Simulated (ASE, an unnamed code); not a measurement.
**Wurtzite SiC, displaced supercell (588 atoms): from LDA to hybrid functionals**

What does exact exchange change in wurtzite SiC, displaced supercell (588 atoms)?

Method: Kohn-Sham DFT, PBE, PAW (set soft_2), plane waves, in the unnamed code.

**1. The starting structure**

The cell holds 588 atoms: 294 Si and 294 C. Cell: a = 21.532 Å, b = 21.532 Å, c = 15.144 Å, α = 90.0°, β = 90.0°, γ = 120.0°. It derives from SiC (wurtzite), repeated 7×7×3. Wurtzite SiC (a = 3.076 Å, c = 5.048 Å), 7 x 7 x 3 conventional cells; every coordinate displaced by a Gaussian of 0.02 Å.

What the set-up can't give: The Brillouin zone is sampled at Γ only, in a cell whose shortest periodic width is 15 Å.

**2. Plane-wave single point**

This run is the reference for what follows, at a cutoff of 420 eV.

input.yaml

```yaml
crystal:
  lattice:
    - [21.532, 0.0, 0.0]
    - [-10.766, 18.64726, 0.0]
    - [0.0, 0.0, 15.144]
  atoms:
    - { symbol: Si, position: [0.00221, 0.00175, 0.00174] }
    - { symbol: C, position: [0.04876, 0.09677, 0.03962] }
    - { symbol: Si, position: [0.04779, 0.09502, 0.16606] }
    - { symbol: C, position: [0.99914, 6.0e-05, 0.20683] }
    - { symbol: Si, position: [0.99984, 0.99993, 0.3328] }
    - { symbol: C, position: [0.04755, 0.09389, 0.37429] }
    - { symbol: Si, position: [0.04671, 0.09495, 0.50103] }
    - { symbol: C, position: [0.00188, 0.00076, 0.54251] }
    - { symbol: Si, position: [0.99982, 0.99917, 0.66614] }
    - { symbol: C, position: [0.04935, 0.09764, 0.70704] }
    - { symbol: Si, position: [0.0461, 0.09445, 0.83495] }
    - { symbol: C, position: [5.0e-05, 0.99947, 0.87976] }
    - { symbol: Si, position: [0.00074, 0.143, 0.00207] }
    - { symbol: C, position: [0.04898, 0.23792, 0.04056] }
    - { symbol: Si, position: [0.04773, 0.23704, 0.16758] }
    - { symbol: C, position: [0.99842, 0.1403, 0.21113] }
    - { symbol: Si, position: [0.99938, 0.14331, 0.33359] }
    - { symbol: C, position: [0.04687, 0.23747, 0.37501] }
    - { symbol: Si, position: [0.04682, 0.23672, 0.49993] }
    - { symbol: C, position: [0.00025, 0.14265, 0.53954] }
    - { symbol: Si, position: [0.00063, 0.14281, 0.66767] }
    - { symbol: C, position: [0.0476, 0.2396, 0.7069] }
    - { symbol: Si, position: [0.04969, 0.23982, 0.83264] }
    - { symbol: C, position: [0.99841, 0.14121, 0.87621] }
    - { symbol: Si, position: [0.99962, 0.28467, 0.99994] }
    - { symbol: C, position: [0.04825, 0.38164, 0.04129] }
    - { symbol: Si, position: [0.0466, 0.37984, 0.16526] }
    - { symbol: C, position: [0.00039, 0.28682, 0.20993] }
    - { symbol: Si, position: [0.99956, 0.28617, 0.3327] }
    - { symbol: C, position: [0.04769, 0.38173, 0.37661] }
    - { symbol: Si, position: [0.04814, 0.38193, 0.49881] }
    - { symbol: C, position: [0.99992, 0.28703, 0.5393] }
    [... 550 atom lines left out ...]
    - { symbol: Si, position: [0.90495, 0.95199, 0.49838] }
    - { symbol: C, position: [0.85787, 0.85739, 0.54147] }
    - { symbol: Si, position: [0.85473, 0.85621, 0.66767] }
    - { symbol: C, position: [0.90534, 0.95363, 0.70858] }
    - { symbol: Si, position: [0.90302, 0.95049, 0.83294] }
    - { symbol: C, position: [0.85619, 0.85677, 0.87789] }
kpoints:
  mp_grid: { grid: [1, 1, 1] }
hamiltonian:
  xc: pbe
scf:
  occupations: { method: fixed }
output:
  forces: true
  stress: true
  populations: true
  dos:
    method: { smearing: { sigma: 0.08 } }
    de: 0.1
    projected: { site_lists: { C: [C], Si: [Si] } }
  eigenvalues: true
  write_density: true
  write_potential: true
  volumetric_format: npy
```

Run with:

```bash
$ dft run input.yaml --threads 32 --pin off --max-ram 92160MiB --backend cuda --events-out ev --progress --plain --runs-dir out --max-vram 78GiB
```

Numbers of over 12 decimals in the logs are rounded to 6 here.

Log:

```text
Engine: dft, aarch64-unknown-linux-gnu
Pseudopotentials: kind: paw
Pseudopotential: Si, paw, valence charge 4, recommended cutoff 420 eV (normal), Si.paw
Pseudopotential: C, paw, valence charge 4, recommended cutoff 420 eV (normal), C.paw
[... 5 lines on functional and potentials left out ...]
device memory: the entry about to start is reckoned to put 28.1 GiB on a device that reports 182.5 GiB free (of which the cap on the GPU budget leaves the run 78.0 GiB)
GPU FFT provider: cuFFT
GPU libraries: cuBLAS 13.8.1, cuFFT 12.4.0, cuSOLVER 12.3.2
GPU matrix products: emulated (plane waves: as basis.precision tells), large ones in fixed point in workspaces of 1.00 GiB
Crystal: 588 atoms, lattice volume = 6080.510 Å³
Basis set: ecut = 420 eV, 118803 PW (Γ), exchange–correlation on 288×288×216 points (8 copies of the dense FFT grid, shifted against one another)
Bands: 1764, of which v1, the nominal top of the filled ones, is band 1176 counted from 1 (1175 counted from 0)
Symmetry: 1 space group operations
Space group: P1 (ITA 1), of the structure as read, at distance tolerance 1.8e-4 Å
k-points: 1
[... 5 lines on functional and potentials left out ...]
Initial density: superposition of atomic densities (neutral atoms: chi_scale 0, normalization atom), corrected by the library's trained network
Initial wavefunctions: pseudopotential atomic-orbital guess
GPU buffer pool allocated for 2239488 grid points (all kernels)
GPU transforms: local potential and band sums: pruned to the plane-wave sphere, on 144×144×108
Functional: x = pbe(κ = 0.804, μ = 0.219515), c = pbe(β = 0.066725)
SCF iter   1: F=—  HF=-260811.470570 eV  |F-HF|=—  |Δ(HF+E_count)|=         —  Δρ=2.21e-3  dr2=3.22e-1  ethr=1.77e-3  ⟨swp⟩=4.0  Hψ=6495  notcnv=0  defer=582
preconditioner: auto → Resta (q_TF=auto, 2.329 Å⁻¹)  ε∞=4.8  [insulator: Δε(μ)=2.430 eV  Ē_g=11.908 eV  n_scr=1276 (ndim 8)  ℏωp=23.1 eV  f_vac=0.000  ε∞_Penn≈4.8]
SCF iter   2: F=—  HF=-260811.428020 eV  |F-HF|=—  |Δ(HF+E_count)|=   4.26e-2  Δρ=9.67e-4  dr2=4.97e-2  ethr=1.37e-5  ⟨swp⟩=3.0  Hψ=2660  notcnv=0  defer=586
SCF iter   3: F=—  HF=-260811.431607 eV  |F-HF|=—  |Δ(HF+E_count)|=   3.59e-3  Δρ=2.71e-4  dr2=2.84e-3  ethr=2.11e-6  ⟨swp⟩=2.0  Hψ=2360  notcnv=0  defer=586
SCF iter   4: F=—  HF=-260811.439334 eV  |F-HF|=—  |Δ(HF+E_count)|=   7.73e-3  Δρ=9.77e-5  dr2=6.85e-4  ethr=1.21e-7  ⟨swp⟩=2.0  Hψ=2358  notcnv=0  defer=582
SCF iter   5: F=—  HF=-260811.439179 eV  |F-HF|=—  |Δ(HF+E_count)|=   1.55e-4  Δρ=2.27e-5  dr2=2.37e-5  ethr=2.91e-8  ⟨swp⟩=2.0  Hψ=2353  notcnv=0  defer=582
SCF iter   6: F=—  HF=-260811.438864 eV  |F-HF|=—  |Δ(HF+E_count)|=   3.15e-4  Δρ=9.23e-6  dr2=4.47e-6  ethr=1.01e-9  ⟨swp⟩=2.0  Hψ=2358  notcnv=0  defer=582
SCF iter   7: F=—  HF=-260811.438866 eV  |F-HF|=—  |Δ(HF+E_count)|=   1.15e-6  Δρ=1.48e-6  dr2=1.86e-7  ethr=1.90e-10  ⟨swp⟩=2.0  Hψ=2358  notcnv=0  defer=582
SCF iter   8: F=-260811.438866 eV  HF=-260811.438866 eV  |F-HF|=1.06e-8  |Δ(HF+E_count)|=   8.70e-8  Δρ=4.91e-7  dr2=1.97e-8  ethr=4.25e-12  ⟨swp⟩=17.0  Hψ=16151  notcnv=0
SCF 1 converged in 8 iterations: F = -260811.438866 eV  dr2 = 1.97e-8
  greatest PAW one-centre occupation: 0.650 electrons in one spin orbital (limit 2), on the C atom at site 119 (counted from 0), in its partial waves of l = 0
SCF converged after 8 iterations
Free energy (F): -260811.438866 eV
Harris-Foulkes:  -260811.438866 eV  (|F-HF|=1.06e-8)
Internal energy: -260811.438866 eV  (E = F + TS)
E sigma→0 (E₀):  -260811.438866 eV
Fermi energy:    9.691548 eV
--- Per-component energies (eV) ---
  E_band       = 8461.693978
  E_kinetic    = 39951.073808
  E_local      = -31017.943469  (includes V_loc(G=0)·N_el)
  E_nonlocal   = 15245.842947
  E_hartree    = 9584.677332
  E_xc         = -31034.535356
  E_vxc        = -32176.398576  (∫ρ·V_xc dr)
  E_paw        = -179955.084826  (= ΣΔE_a)
  E_vpaw       = -2710.240077  (= ΣTr[D̂ρ^β])
  E_aug_tail   = 0.003967  (compensation charges beyond the density's cutoff)
  E_ewald      = -83585.473269
  E_smearing   = -0.000000  (= −TS)
  E_closure    = -0.000000  (closes the sum)
  Σ components = -260811.438866   (vs F -260811.438866, Δ=0.00e0)
--- Forces (eV/Å), atoms counted from 1 ---
[... 588 lines of forces left out ...]
  max |Σ_I F_I| component: 2.18e-4 eV/Å
--- Stress (GPa, compression-positive) ---
        3.495149       0.036496       0.002541
        0.036496       3.739563       0.026120
        0.002541       0.026120       4.226853
  P = ⅓ Tr σ = 3.8205 GPa (38.205 kbar)
--- Band table (eV) ---
[... left out ...]
--- Löwdin populations: 588 sites ---
  site symbol       q [e]
[... 588 lines, one an atom, left out ...]
  spilling = 0.009902 (of n_electrons = 2352.000000)
```

Elapsed: 8.5 s, on 1 × NVIDIA GB200 with 32 threads of Arm Neoverse V2, shared host; peak memory 3.4 GiB.

That memory is the host's; the program planned up to 28.1 GiB on the GPU. Forces of this run were stored rounded, and per-atom blocks of the log weren't kept.

The run gave:

```yaml
free_energy: -260811.4389 eV
free_energy_per_atom: -443.5569 eV/atom
scf_cycles: 8
pressure: 3.821 GPa
r_m_s_force_component: 0.5991 eV/Å
longest_force: 2.379 eV/Å
fermi_energy: 9.692 eV
spacing_of_highest_filled_and_lowest_empty_level: 2.436 eV
spilling_of_the_projection: 0.009902
```

The r.m.s. force component of 0.60 eV/Å and the pressure of 3.8 GPa set the scale for the differences below.

**3. Functional HSE06**

HSE06 mixes in a quarter of exact exchange at short range, which counters self-interaction, at a higher cost.

This step: Kohn-Sham DFT, HSE06, PAW (set soft_2), plane waves (unnamed code).

Edit input.yaml of step 2 so:

```diff
@@ -10,3 +10,3 @@
 hamiltonian:
-  xc: pbe
+  xc: hse06
 scf:
@@ -22,4 +22 @@
   eigenvalues: true
-  write_density: true
-  write_potential: true
-  volumetric_format: npy
```

Log:

```text
Warning: output.stress: scf.convergence.dr2_threshold = 1e-7 eV (the SCF's general default) is looser than the 1.6e-9 eV advised for a printed stress (1e-10 eV for each atom of the cell: 588, of which 16 are counted). What an SCF threshold leaves in a stress goes as its square root, and in the free energy as the threshold itself, and one threshold admits the most on a small cell: [...]
Warning: output.stress: scf.exx.energy_threshold = 1e-6 eV is looser than the 1.6e-7 eV advised for a stress under a hybrid functional (1e-8 eV for each atom of the cell: 588, of which 16 are counted). Every SCF of the exchange loop can meet its threshold on dr2 while the loop round them stops early: [...]
[...]
davidson cushion auto → on  (no smearing: the cushion is to keep the highest requested band from converging to the state above it; pin scf.eigensolver.cushion to override)
[...]
Crystal: 588 atoms, lattice volume = 6080.510 Å³
Basis set: ecut = 420 eV, 118803 PW (Γ), exchange–correlation on 288×288×216 points (8 copies of the dense FFT grid, shifted against one another)
Bands: 1764, of which v1, the nominal top of the filled ones, is band 1176 counted from 1 (1175 counted from 0)
Symmetry: 1 space group operations
[...]
k-points: 1
[...]
SCF iter   1: F=—  HF=-260810.246470 eV  |F-HF|=—  |Δ(HF+E_count)|=         —  Δρ=2.13e-3  dr2=2.95e-1  ethr=1.77e-3  ⟨swp⟩=9.0  Hψ=12014  notcnv=0  reapply=1
[...]
SCF iter   2: F=—  HF=-260810.275789 eV  |F-HF|=—  |Δ(HF+E_count)|=   2.93e-2  Δρ=9.16e-4  dr2=1.57e-1  ethr=1.26e-5  ⟨swp⟩=5.0  Hψ=6066  notcnv=0
[...]
SCF iter   6: F=-260810.267697 eV  HF=-260810.267668 eV  |F-HF|=2.82e-5  |Δ(HF+E_count)|=   7.27e-5  Δρ=5.36e-5  dr2=1.61e-4  ethr=1.39e-7  ⟨swp⟩=5.0  Hψ=4608  notcnv=0
SCF 1 stopped early in 6 iterations: F = -260810.267697 eV  dr2 = 1.61e-4
[...]
Exchange kernel: α = 0.2500, screened, ω = 0.2079 Å⁻¹, Wigner–Seitz truncation, v(0) = 1040.2027 eV·Å³, q-mesh 1×1×1, nearest image of the exchange supercell L = 15.14 Å, pair-density grid 90×90×72, without the augmentation charges, whose exchange is taken in its separable form (sized by the pseudopotential files, [...]
Frozen-core exchange: fock
SCF iter   1: F=—  HF=-260998.070631 eV  |F-HF|=—  |Δ(HF+E_count)|=         —  Δρ=5.62e-3  dr2=1.11e0  ethr=6.86e-8  ⟨swp⟩=11.0  Hψ=15378  notcnv=0  reapply=1
[...]
SCF iter   2: F=—  HF=-260997.655437 eV  |F-HF|=—  |Δ(HF+E_count)|=   4.15e-1  Δρ=2.60e-3  dr2=2.67e-1  ethr=6.86e-8  ⟨swp⟩=6.0  Hψ=8318  notcnv=0
[...]
SCF iter   8: F=-260998.298264 eV  HF=-260998.298282 eV  |F-HF|=1.81e-5  |Δ(HF+E_count)|=   2.82e-4  Δρ=2.37e-5  dr2=6.80e-5  ethr=4.27e-8  ⟨swp⟩=3.0  Hψ=4227  notcnv=0
SCF 2 stopped early in 8 iterations: F = -260998.298264 eV  dr2 = 6.80e-5
  Residual-converged pass: ⟨swp⟩=4.0  Hψ=5195  notcnv=0  max |occ|·‖R‖ = 5.3e-6 eV (tolerance 6.7e-6 eV)  dr2=6.78e-5  dr2_onsite=4.90e-7  max |Δocc| = 0.0e0
[...]
hybrid outer 1: dexx = +7.896e-1 eV, tail = 2.73e-4 eV
[...]
Frozen-core exchange: fock
SCF iter   1: F=—  HF=-260998.292769 eV  |F-HF|=—  |Δ(HF+E_count)|=         —  Δρ=1.24e-5  dr2=2.19e-5  ethr=5.81e-8  ⟨swp⟩=6.0  Hψ=4281  notcnv=0
[...]
SCF iter   2: F=—  HF=-260998.292768 eV  |F-HF|=—  |Δ(HF+E_count)|=   1.09e-6  Δρ=4.21e-6  dr2=7.37e-6  ethr=8.43e-10  ⟨swp⟩=5.0  Hψ=5969  notcnv=0
[...]
SCF iter   6: F=-260998.292769 eV  HF=-260998.292769 eV  |F-HF|=3.49e-10  |Δ(HF+E_count)|=   7.39e-9  Δρ=4.26e-7  dr2=6.75e-9  ethr=1.58e-11 (applied; sched 1.00e-12)  ⟨swp⟩=2.0  Hψ=3885  notcnv=0
SCF 3 converged in 6 iterations: F = -260998.292769 eV  dr2 = 6.75e-9
[...]
hybrid outer 2: dexx = +2.232e-6 eV, tail = 2.17e-8 eV, Δε = 7.23e-4 eV (about 8.80e-6 eV left of the loop's levels), ΔF = 2.63e-3 eV/Å (tail 1.34e-4)
hybrid SCF converged: 2 outer / 14 inner (+6 warm-up), last move |dexx| = 2.23e-6 eV, tail = 2.17e-8 eV
Stability not checked: this state was not tested for a lower state beside it, because the functional holds exact exchange (a hybrid, or Hartree-Fock), whose exchange loop this test does not read (fock_operator; see scf.lower_state_search)
Free energy (F): -260998.292769 eV
Frozen-core exchange: fock
[...]
Internal energy: -260998.292769 eV  (E = F + TS)
E sigma→0 (E₀):  -260998.292769 eV
Fermi energy:    9.110084 eV
[...]
Σ components = -260998.292769   (vs F -260998.292769, Δ=0.00e0)
--- Forces (eV/Å), atoms counted from 1 ---
[... 588 lines of forces left out ...]
  max |Σ_I F_I| component: 7.13e-4 eV/Å
--- Stress (GPa, compression-positive) ---
       -1.123357       0.034333       0.002769
        0.034333      -0.888679       0.026644
        0.002769       0.026644      -0.605405
  P = ⅓ Tr σ = -0.8725 GPa (-8.725 kbar)
--- Band table (eV) ---
[... left out ...]
--- Löwdin populations: 588 sites ---
  site symbol       q [e]
[... 588 lines, one an atom, left out ...]
  spilling = 0.010370 (of n_electrons = 2352.000000)
```

Wall time 5.7 min (1 × NVIDIA GB200 with 32 threads); peak memory 60 GiB.

That memory is the host's.

The program notes that the exchange threshold is loose for the stress and the SCF threshold is loose for the stress.

Forces differ from the reference by 31 meV/Å r.m.s., 5.1 % of their size; the pressure by -4.7 GPa and the gap by +0.89 eV. It took 5.7 min and 20 cycles; the reference's time can't be set against it, since the two runs asked for unlike analyses.

The run gave:

| Property | Result |
| --- | --- |
| free energy | -260998.2928 eV |
| free energy per atom | -443.8746 eV/atom |
| SCF cycles | 20 |
| pressure | -0.8725 GPa |
| r.m.s. force component | 0.6266 eV/Å |
| longest force | 2.48 eV/Å |
| Fermi energy | 9.11 eV |
| gap (highest filled to lowest empty level) | 3.33 eV |
| spilling of the projection | 0.01037 |

Length of the force by element:

```tsv
element	coordination	atoms	mean length of the force (eV/Å)	spread	least	most
C	all	294	0.992	0.405	0.197	2.22
Si	all	294	1.00	0.447	0.157	2.48
```

Löwdin charges by element (they lack the spilled electrons, 0.041 e an atom on average):

```tsv
element	coordination	atoms	mean charge (e)	spread	least	most
C	all	294	-1.02	0.0081	-1.05	-1.000
Si	all	294	1.11	0.0113	1.08	1.14
```

States in the cell by windows of 1 eV, zero at the Fermi level; some projections on atomic orbitals stand beside the total:

```tsv
from (eV)	to (eV)	total	C p	Si p	Si s	C s
-14	-13	113.0	7.7	32.3	22.4	50.1
-13	-12	175.1	7.4	57.4	19.5	89.7
-12	-11	70.9	1.4	26.0	2.2	41.1
-11	-10	0.0	0.0	0.0	0.0	0.0
-10	-9	53.6	28.1	10.5	14.0	0.9
-9	-8	154.3	78.8	21.5	46.3	7.1
-8	-7	116.4	58.4	21.1	25.3	11.2
-7	-6	207.1	107.2	54.0	24.5	20.2
-6	-5	107.3	60.0	29.6	8.2	8.5
-5	-4	234.3	139.3	68.1	15.3	9.8
-4	-3	294.7	188.1	85.2	9.1	8.8
-3	-2	251.4	176.8	61.6	5.4	3.9
-2	-1	268.4	203.0	55.1	2.6	2.3
-1	0	74.6	63.4	8.7	0.1	0.1
0	1	1.7	1.5	0.1	0.0	0.0
1	3	0.0	0.0	0.0	0.0	0.0
3	4	46.5	4.0	20.6	5.0	7.8
4	5	122.2	14.4	55.4	11.1	17.3
```

The curve was stored every 0.10 eV, coarse against its broadening of 0.08 eV, so these counts are rough.

With fixed occupations the program's Fermi level is the highest filled level; weight inside the gap is the broadening of levels at its edges.

Between -18 and -14 eV lie 229 more states.

Not all projections were asked for or kept, so they needn't add up to the total.

The levels nearest the highest filled one (over half full), pooled over k-points and spins:

```tsv
level less the highest filled one (eV)	occupation
-0.242	2
-0.233	2
-0.207	2
-0.178	2
-0.0252	2
0	2
3.33	0
3.34	0
3.38	0
3.40	0
3.41	0
3.43	0
```

**4. Functional r2SCAN (500 eV)**

The meta-GGA r2SCAN uses the kinetic energy density as well as the density and its gradient. Besides, the cutoff goes from 420 to 500 eV.

This step: Kohn-Sham DFT, r2SCAN, PAW (set soft_2), plane waves (unnamed code).

Edit input.yaml of step 3 so:

```diff
@@ -10,3 +10,3 @@
 hamiltonian:
-  xc: hse06
+  xc: r2scan
 scf:
```

Log:

```text
[...]
GPU FFT provider: cuFFT
GPU libraries: cuBLAS 13.8.1, cuFFT 12.4.0, cuSOLVER 12.3.2
[...]
Crystal: 588 atoms, lattice volume = 6080.510 Å³
Basis set: ecut = 500 eV, 154339 PW (Γ), exchange–correlation on 640×640×480 points (64 copies of the dense FFT grid, shifted against one another)
Bands: 1764, of which v1, the nominal top of the filled ones, is band 1176 counted from 1 (1175 counted from 0)
Symmetry: 1 space group operations
[...]
k-points: 1
[...]
GPU buffer pool allocated for 3072000 grid points (all kernels)
[...]
SCF iter   1: F=—  HF=-262025.472610 eV  |F-HF|=—  |Δ(HF+E_count)|=         —  Δρ=6.00e-3  dr2=1.57e0  dr2_τ=5.78e1  ethr=1.77e-3  ⟨swp⟩=5.0  Hψ=6707  notcnv=0  defer=582
[...]
SCF iter   7: F=—  HF=-262038.639482 eV  |F-HF|=—  |Δ(HF+E_count)|=   4.29e-6  Δρ=2.43e-6  dr2=2.71e-7  dr2_τ=1.60e-8  ethr=7.02e-10  ⟨swp⟩=2.0  Hψ=2358  notcnv=0  defer=582
SCF iter   8: F=-262038.639482 eV  HF=-262038.639482 eV  |F-HF|=3.84e-9  |Δ(HF+E_count)|=   2.24e-7  Δρ=5.41e-7  dr2=1.57e-8  dr2_τ=1.16e-9  ethr=4.25e-12  ⟨swp⟩=14.0  Hψ=11998  notcnv=0
SCF 1 converged in 8 iterations: F = -262038.639482 eV  dr2 = 1.57e-8
[...]
SCF converged after 8 iterations
Free energy (F): -262038.639482 eV
[...]
Internal energy: -262038.639482 eV  (E = F + TS)
E sigma→0 (E₀):  -262038.639482 eV
Fermi energy:    9.582160 eV
[...]
Σ components = -262038.639482   (vs F -262038.639482, Δ=0.00e0)
--- Forces (eV/Å), atoms counted from 1 ---
[... 588 lines of forces left out ...]
  max |Σ_I F_I| component: 2.43e-4 eV/Å
--- Stress (GPa, compression-positive) ---
       -0.038362       0.032039       0.002883
        0.032039       0.182492       0.025782
        0.002883       0.025782       0.822245
  P = ⅓ Tr σ = 0.3221 GPa (3.221 kbar)
--- Band table (eV) ---
[... left out ...]
--- Löwdin populations: 588 sites ---
  site symbol       q [e]
[... 588 lines, one an atom, left out ...]
  spilling = 0.010532 (of n_electrons = 2352.000000)
```

Wall time 11 s (1 × NVIDIA GB200 with 32 threads); peak memory 4.1 GiB; 42 s of CPU time.

That memory is the host's; the program planned up to 36.1 GiB on the GPU.

Forces differ from the reference by 22 meV/Å r.m.s., 3.7 % of their size; the pressure by -3.5 GPa and the gap by +0.38 eV.

[end of part 1 of 3]

[Logs are printed without paths, hosts, clocks, repeated set-up lines and the standing remarks that a program may print on its own settings, such as how far it seeks lower states.]

[Hosts, paths, dates, database ids (printed as entryN), source tags and the programs' standing remarks are cut or masked in the printed files.]
